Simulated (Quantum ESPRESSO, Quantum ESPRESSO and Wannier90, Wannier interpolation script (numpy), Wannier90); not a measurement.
# 1T MoF2 monolayer: spin Hall conductivity from Wannier functions

How well does 1T MoF2 monolayer turn a charge current into a spin current?

Main program and level: Quantum ESPRESSO and Wannier90; PBE with U = 2 eV on Mo, plane waves, spinors with spin–orbit coupling; Wannier interpolation.

This is a report of a sequence of runs, with most program output left out.

### Step 1. The structure

The cell holds 3 atoms: 1 Mo and 2 F. Cell: a = 2.895 Å, b = 2.895 Å, c = 15.430 Å, α = 90.0°, β = 90.0°, γ = 120.0°. own sheet built from covalent radii, 13 A of vacuum; start for a relaxation. Vacuum lies along c.

Structure file:

```cif
data_structure
_symmetry_space_group_name_H-M 'P 1'
_symmetry_Int_Tables_number 1
_cell_length_a 2.8949
_cell_length_b 2.8949
_cell_length_c 15.4300
_cell_angle_alpha 90.000
_cell_angle_beta 90.000
_cell_angle_gamma 120.000
_cell_volume 111.99
loop_
_atom_site_label
_atom_site_type_symbol
_atom_site_fract_x
_atom_site_fract_y
_atom_site_fract_z
_atom_site_occupancy
Mo1 Mo 0.00000 0.00000 0.50000 1
F2 F 0.33333 0.66667 0.57890 1
F3 F 0.66667 0.33333 0.42110 1
```

 

### Step 2. Coarse relaxation

The built sheet is only a guess, so atoms and in-plane cell are relaxed first, cheaply: no spin–orbit coupling and a coarse mesh. The height of the cell is held.

relax.in reads:

```
&control
  calculation = 'vc-relax', prefix = 'w', outdir = './tmp', pseudo_dir = './pseudo', forc_conv_thr = 2e-03, etot_conv_thr = 1e-5, nstep = 45
/
&system
  ibrav = 0, nat = 3, ntyp = 2
  ecutwfc = 76
  occupations = 'smearing', smearing = 'fd', degauss = 0.003675
  nspin = 2
  starting_magnetization(1) = 0.214
/
&electrons
  conv_thr = 1e-09, mixing_beta = 0.4, electron_maxstep = 100
/
&ions
/
&cell
  cell_dofree = '2Dxy', press_conv_thr = 2.0
/
CELL_PARAMETERS angstrom
 2.8949200000 0.0000000000 0.0000000000
 -1.4474600000 2.5070740000 0.0000000000
 0.0000000000 0.0000000000 15.4300000000
ATOMIC_SPECIES
 Mo 1.0 Mo.upf
 F 1.0 F.upf
ATOMIC_POSITIONS crystal
 Mo 0.0000000000 0.0000000000 0.5000000000
 F 0.3333333300 0.6666666700 0.5789039300
 F 0.6666666700 0.3333333300 0.4210960700
K_POINTS automatic
 6 6 1 0 0 0
HUBBARD ortho-atomic
 U Mo-4d 2.0
```

Started as:

```
> OMP_NUM_THREADS=1 mpirun -n 4 pw.x -nk 4 -in relax.in > relax.out
```

Elapsed: 2.1 min, on 4 MPI ranks of Arm Neoverse V2, shared host.

Over 9 geometries the lattice constant goes from 2.895 to 2.802 Å and the thickness between the outer atoms from 2.43 to 2.94 Å; the total force ends at 1.0e-4 eV/Å.

### Step 3. Relaxation

A finer mesh and a tighter force limit carry the relaxation on; a new start also renews the basis for the changed cell.

relax.in reads:

```
&control
  calculation = 'vc-relax', prefix = 'w', outdir = './tmp', pseudo_dir = './pseudo', forc_conv_thr = 4e-04, etot_conv_thr = 1e-5, nstep = 45
/
&system
  ibrav = 0, nat = 3, ntyp = 2
  ecutwfc = 76
  occupations = 'smearing', smearing = 'fd', degauss = 0.003675
  nspin = 2
  starting_magnetization(1) = 0.214
/
&electrons
  conv_thr = 1e-09, mixing_beta = 0.4, electron_maxstep = 100
/
&ions
/
&cell
  cell_dofree = '2Dxy', press_conv_thr = 0.5
/
CELL_PARAMETERS angstrom
 2.8019206809 0.0000000000 0.0000000000
 -1.4009603404 2.4265344890 0.0000000000
 0.0000000000 0.0000000000 15.4300000000
ATOMIC_SPECIES
 Mo 1.0 Mo.upf
 F 1.0 F.upf
ATOMIC_POSITIONS crystal
 Mo -0.0000000000 -0.0000000000 0.5000000000
 F 0.3333333333 0.6666666667 0.5951647403
 F 0.6666666667 0.3333333333 0.4048352597
K_POINTS automatic
 9 9 1 0 0 0
HUBBARD ortho-atomic
 U Mo-4d 2.0
```

Run time: 99 s. Hardware: 4 MPI ranks; 6.6 min of CPU time.

Over 6 geometries the lattice constant goes from 2.802 to 2.795 Å and the thickness between the outer atoms from 2.94 to 2.94 Å; the total force ends at 0.0071 eV/Å.

### Step 4. Self-consistent run

Anomalous and spin Hall currents need spin–orbit coupling here, so the states are spinors from the start. The run fixes the density and the energy scale for the windows of the Wannier step. With the coupling on, the direction of the moments lowers the symmetry and decides which components may be finite.

Starting order: parallel moments, majority spin along (0.00, 0.00, 1.00).

scf.in reads:

```
&control
  calculation = 'scf', prefix = 'w', outdir = './tmp', pseudo_dir = './pseudo'
/
&system
  ibrav = 0, nat = 3, ntyp = 2
  ecutwfc = 71
  occupations = 'smearing', smearing = 'fd', degauss = 0.003675
  nbnd = 39
  noncolin = .true., lspinorb = .true.
  starting_magnetization(1) = 0.214, angle1(1) = 0.0000, angle2(1) = 0.0000
/
&electrons
  conv_thr = 1e-09, mixing_beta = 0.4, mixing_mode = 'plain', electron_maxstep = 100
/
CELL_PARAMETERS angstrom
 2.79513617 0.00000000 0.00000000
 -1.39756808 2.42065893 0.00000000
 0.00000000 0.00000000 15.43000000
ATOMIC_SPECIES
 Mo 1.0 Mo.upf
 F 1.0 F.upf
ATOMIC_POSITIONS crystal
 Mo 0.00000000 0.00000000 0.50000000
 F 0.33333333 0.66666667 0.59524758
 F 0.66666667 0.33333333 0.40475242
K_POINTS automatic
 9 9 1 0 0 0
HUBBARD ortho-atomic
 U Mo-4d 2.0
```

Started as:

```
> OMP_NUM_THREADS=1 mpirun -n 4 pw.x -nk 4 -in scf.in > scf.out
```

Wall time 2 min (4 MPI ranks); 7.9 min of CPU time.

Read from the output:

| Property | Result |
| --- | --- |
| Fermi energy | 0.7918 eV |
| magnetization | 0, 0, 0 μB |
| absolute magnetization | 0 μB |

Spin moment in the sphere by atom:

```csv
atom,x (μB),y (μB),z (μB),size
Mo1,0.0000,0.0000,-0.0002,0.0002
F2,0.0000,0.0000,0.0000,0.0000
F3,0.0000,0.0000,0.0000,0.0000
```

The moments are lost.

### Step 5. Reference path

A path that lies mostly off the mesh serves as the test of the interpolation.

bands.in reads:

```
&control
  calculation = 'bands', prefix = 'w', outdir = './tmp', pseudo_dir = './pseudo', verbosity = 'low'
/
&system
  ibrav = 0, nat = 3, ntyp = 2
  ecutwfc = 71
  occupations = 'smearing', smearing = 'fd', degauss = 0.003675
  nbnd = 39
  noncolin = .true., lspinorb = .true.
  starting_magnetization(1) = 0.214, angle1(1) = 0.0000, angle2(1) = 0.0000
/
&electrons
  conv_thr = 1e-09, mixing_beta = 0.4, mixing_mode = 'plain', electron_maxstep = 100, diago_full_acc = .true.
/
CELL_PARAMETERS angstrom
 2.79513617 0.00000000 0.00000000
 -1.39756808 2.42065893 0.00000000
 0.00000000 0.00000000 15.43000000
ATOMIC_SPECIES
 Mo 1.0 Mo.upf
 F 1.0 F.upf
ATOMIC_POSITIONS crystal
 Mo 0.00000000 0.00000000 0.50000000
 F 0.33333333 0.66666667 0.59524758
 F 0.66666667 0.33333333 0.40475242
K_POINTS crystal_b
4
 0.00000000 0.00000000 0.00000000 10
 0.50000000 -0.00000000 0.00000000 10
 0.33333333 0.33333333 0.00000000 10
 0.00000000 0.00000000 0.00000000 10
HUBBARD ortho-atomic
 U Mo-4d 2.0
```

Started as:

```
> OMP_NUM_THREADS=1 mpirun -n 4 pw.x -nk 4 -in bands.in > bands.out
```

Elapsed: 69 s, on 4 MPI ranks; 4.6 min of CPU time.

### Step 6. States on the Wannier mesh

This interface needs every point of a uniform mesh, without symmetry, and many empty states for the outer window.

nscf.in reads:

```
&control
  calculation = 'nscf', prefix = 'w', outdir = './tmp', pseudo_dir = './pseudo', verbosity = 'low'
/
&system
  ibrav = 0, nat = 3, ntyp = 2
  ecutwfc = 71
  occupations = 'smearing', smearing = 'fd', degauss = 0.003675
  nbnd = 102
  noncolin = .true., lspinorb = .true.
  starting_magnetization(1) = 0.214, angle1(1) = 0.0000, angle2(1) = 0.0000
  nosym = .true., noinv = .true.
/
&electrons
  conv_thr = 1e-09, mixing_beta = 0.4, mixing_mode = 'plain', electron_maxstep = 100, diago_full_acc = .true.
/
CELL_PARAMETERS angstrom
 2.79513617 0.00000000 0.00000000
 -1.39756808 2.42065893 0.00000000
 0.00000000 0.00000000 15.43000000
ATOMIC_SPECIES
 Mo 1.0 Mo.upf
 F 1.0 F.upf
ATOMIC_POSITIONS crystal
 Mo 0.00000000 0.00000000 0.50000000
 F 0.33333333 0.66666667 0.59524758
 F 0.66666667 0.33333333 0.40475242
K_POINTS crystal
36
 0.0000000000 0.0000000000 0.0000000000 0.02777778
 0.0000000000 0.1666666667 0.0000000000 0.02777778
 0.0000000000 0.3333333333 0.0000000000 0.02777778
 ... (the rest of the uniform mesh)
HUBBARD ortho-atomic
 U Mo-4d 2.0
```

Started as:

```
> OMP_NUM_THREADS=1 mpirun -n 4 pw.x -nk 4 -in nscf.in > nscf.out
```

The job ended after 4.2 min (4 MPI ranks; 17 min of CPU time).

### Step 7. The interface to Wannier90

Overlaps between neighbouring points give spreads and the position operator; the spin matrices serve the spin current.

pw2wan.in reads:

```
&inputpp
  outdir = './tmp', prefix = 'w', seedname = 'w'
  write_mmn = .true., write_amn = .true., write_spn = .true., spn_formatted = .true.
/
```

Started as:

```
> OMP_NUM_THREADS=1 mpirun -n 4 pw2wannier90.x -in pw2wan.in > pw2wannier90.out
```

Wall time 38 s (4 MPI ranks); 2.5 min of CPU time.

### Step 8. Wannier90

The subspace is chosen for smoothness across the zone with the frozen states kept; with no localisation steps the functions are the projections of the trial orbitals on that subspace.

w.win reads:

```
num_wann = 28
num_bands = 94
exclude_bands = 1-8
dis_win_max = 28.81
dis_froz_max = 2.84
dis_num_iter = 40
dis_conv_tol = 1e-7
dis_mix_ratio = 0.8
num_iter = 0
conv_tol = 1e-6
conv_window = 4
num_print_cycles = 50
guiding_centres = true
spinors = true
spn_formatted = true
write_u_matrices = true
begin projections
f=0.000000,0.000000,0.500000:s;d
f=0.333333,0.666667,0.595248:s;p
f=0.666667,0.333333,0.404752:s;p
end projections
begin unit_cell_cart
ang
 2.79513617 0.00000000 0.00000000
 -1.39756808 2.42065893 0.00000000
 0.00000000 0.00000000 15.43000000
end unit_cell_cart
begin atoms_frac
Mo 0.00000000 0.00000000 0.50000000
F 0.33333333 0.66666667 0.59524758
F 0.66666667 0.33333333 0.40475242
end atoms_frac
mp_grid = 6 6 1
begin kpoints
 0.0000000000 0.0000000000 0.0000000000
 0.0000000000 0.1666666667 0.0000000000
 0.0000000000 0.3333333333 0.0000000000
 ... (the rest of the uniform mesh)
end kpoints
```

Started as:

```
> OMP_NUM_THREADS=1 mpirun -n 4 wannier90.x w > wannier90.out
```

Wannier90's subspace iteration was stopped at its cap, which is common practice; the check of the interpolation is the first test of the model.

Numbers from this step:

| Property | Result |
| --- | --- |
| gauge-invariant spread | 19.66 Å² |
| diagonal spread | 6.84e-4 Å² |
| off-diagonal spread | 4.000 Å² |
| total spread | 23.66 Å² |

### Step 9. Check of the interpolation

Before any sum the model is held against the path.

w.win reads:

```
(the same file with)
geninterp = true
```

Started as:

```
> OMP_NUM_THREADS=1 postw90.x w > geninterp.out
```

Wannier model against the run's bands. Electronic bands along the path, in eV, zero at the Fermi level; # counts the bands kept:

```csv
point,#5,#6,#7,#8,#9,#10,#11,#12
Γ,-3.07,-3.07,-1.41,-1.41,-1.23,-1.23,1.95,1.95
halfway,-3.09,-3.08,-1.26,-1.26,0.15,0.15,1.60,1.60
M,-3.98,-3.97,1.38,1.38,1.78,1.78,1.91,1.91
halfway,-3.03,-3.03,0.71,0.71,1.18,1.18,2.04,2.04
K,-1.26,-1.26,-1.17,-1.16,0.72,0.72,2.40,2.40
halfway,-2.35,-2.35,-2.10,-2.10,0.97,0.97,1.80,1.80
Γ,-3.07,-3.07,-1.41,-1.41,-1.23,-1.23,1.95,1.95
```

The same for DFT:

```csv
point,#5,#6,#7,#8,#9,#10,#11,#12
Γ,-3.07,-3.07,-1.41,-1.41,-1.23,-1.23,1.95,1.95
M,-3.98,-3.97,1.38,1.38,1.78,1.78,1.91,1.91
K,-1.26,-1.26,-1.17,-1.16,0.72,0.72,2.27,2.27
Γ,-3.07,-3.07,-1.41,-1.41,-1.23,-1.23,1.95,1.95
```

Read from the output:

```
miss along the path near the Fermi energy, r.m.s.  : 0.0669 eV
miss along the path near the Fermi energy, largest : 0.193 eV
```

### Step 10. Sums over the zone

The spin Berry curvature peaks sharply where spin–orbit coupling splits states near the Fermi energy, so the sum is repeated on finer meshes, and a temperature smooths the occupation step.

A script takes Wannier90's subspace and gauge as they are, with no iterations of its own, and reads the exact spin matrices. Pairs of states closer than 0.02 eV are damped in the spin and orbital sums (the key broadening serves the optics alone). Meshes are rounded to multiples of the Wannier mesh, and the results are averaged over the point group, which imposes its zeros and equalities. The cell holds 15.4 Å along the normal, vacuum included. Logs give S/cm of that cell; tables and results give the sheet's conductance, and components with a current or field along the normal have no meaning. The axis is that of the majority spin, which the programs print as a positive magnetization.

berry.in reads:

```
seed = w
model = wannier90
reduce_mesh = true
fermi_energy = 0.79177
temperature = 100
threads = 4
electrons = 20
meshes = 66 66 1  144 144 1  216 216 1
outer_window = -25.24 28.81
frozen_window = -25.24 2.84
broadening = 0.2
```

Started as:

```
> python berry.py berry.in
```

Run time: 6.4 s. Hardware: 4 threads; peak memory 0.25 GiB.

The model misses the run's bands near the Fermi energy by more than 50 meV r.m.s. or 400 meV, so its sums are not taken as properties.

This step gave:

* least singular value of the projections: 0.1849
* miss along the path near the Fermi energy, r.m.s.: 0.0669 eV
* miss along the path near the Fermi energy, largest: 0.193 eV

### Step 11. Summary of results

```json
{
 "Hall conductivities": "none obtained"
}
```

**Reading.** No Hall value is taken from this chain: the model missed its limits, as told above.

[Logs and program files are shortened in this print: banners, set-up blocks, solver, clock and traceback lines can be left out without a mark of their own.]

[Logs are printed without paths, hosts, clocks, repeated set-up lines and the standing remarks that a program may print on its own settings, such as how far it seeks lower states.]

[Hosts, paths, dates, database ids (printed as entryN), source tags and the programs' standing remarks are cut or masked in the printed files.]

[Where a cell is said to come from a database of computed structures, the database is the Materials Project.]

[Lattice constants of own cells that a recipe calls measured were typed without a cited source.]

[This study's Quantum ESPRESSO runs used version 7.5.]
